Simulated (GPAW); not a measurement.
### A Rh chain with two Si atoms in line: relaxation, then transmission at several levels

The cell holds 18 atoms: 16 Rh and 2 Si. Cell: a = 9.000 Å, b = 9.000 Å, c = 41.132 Å, α = 90.0°, β = 90.0°, γ = 90.0°. Regions: left lead, 8 atoms (8 Rh); channel, 2 atoms (2 Si); right lead, 8 atoms (8 Rh). Vacuum lies along a and b. The structure is stacked along c, and the current runs across the ab planes.

* method: GPAW LCAO, PAW setups; Landauer transmission from Green's functions with principal layers (ASE), zero bias (and 2 further levels or steps)
* program: GPAW 26.7.0
* settings of one run: DZP basis, PBE, grid spacing 0.2 Å, smearing width 0.1 eV, energies (-2, 2, 0.025) eV, broadening 0.0001 eV, 1×1×2 SCF mesh, 10 k-points along the leads, period 11.5 Å, temperature 300 K, bias (0.1, 0.2, 0.5, 1, 1.5, 2) V
* cost: 7 runs, 35 min in all on 1 thread of Arm Neoverse V1, shared host (the runs of this entry)
* notes: The leads kept an estimated spacing and the cell its length, so the junction may be under some tension or compression. The geometry comes from the orbital basis, which tends to overbind, and kept the symmetry of the start, so a structure of lower symmetry may lie lower. The run had no spin polarisation, so a magnetic state, which chains and small molecules with open shells often have, wasn’t tested. The currents use the zero-bias T(E) throughout, which holds only while the bias is small against the distance to the nearest feature.
* conductance: 2.51 G₀
* transmission at the Fermi level, mean of the spins: 2.51

In the dzp basis the junction conducts 2.51 G₀ at 300 K, with T = 2.51 a spin at the Fermi level; the sz basis reaches that conductance within 10 %. Relaxation moved atoms by up to 0.016 Å and took the conductance from 2.57 to 2.51 G₀, as a ratio about as much as the step from dzp to the minimal basis.

[Hosts, paths, dates, database ids (printed as entryN), source tags and the programs' standing remarks are cut or masked in the printed files.]
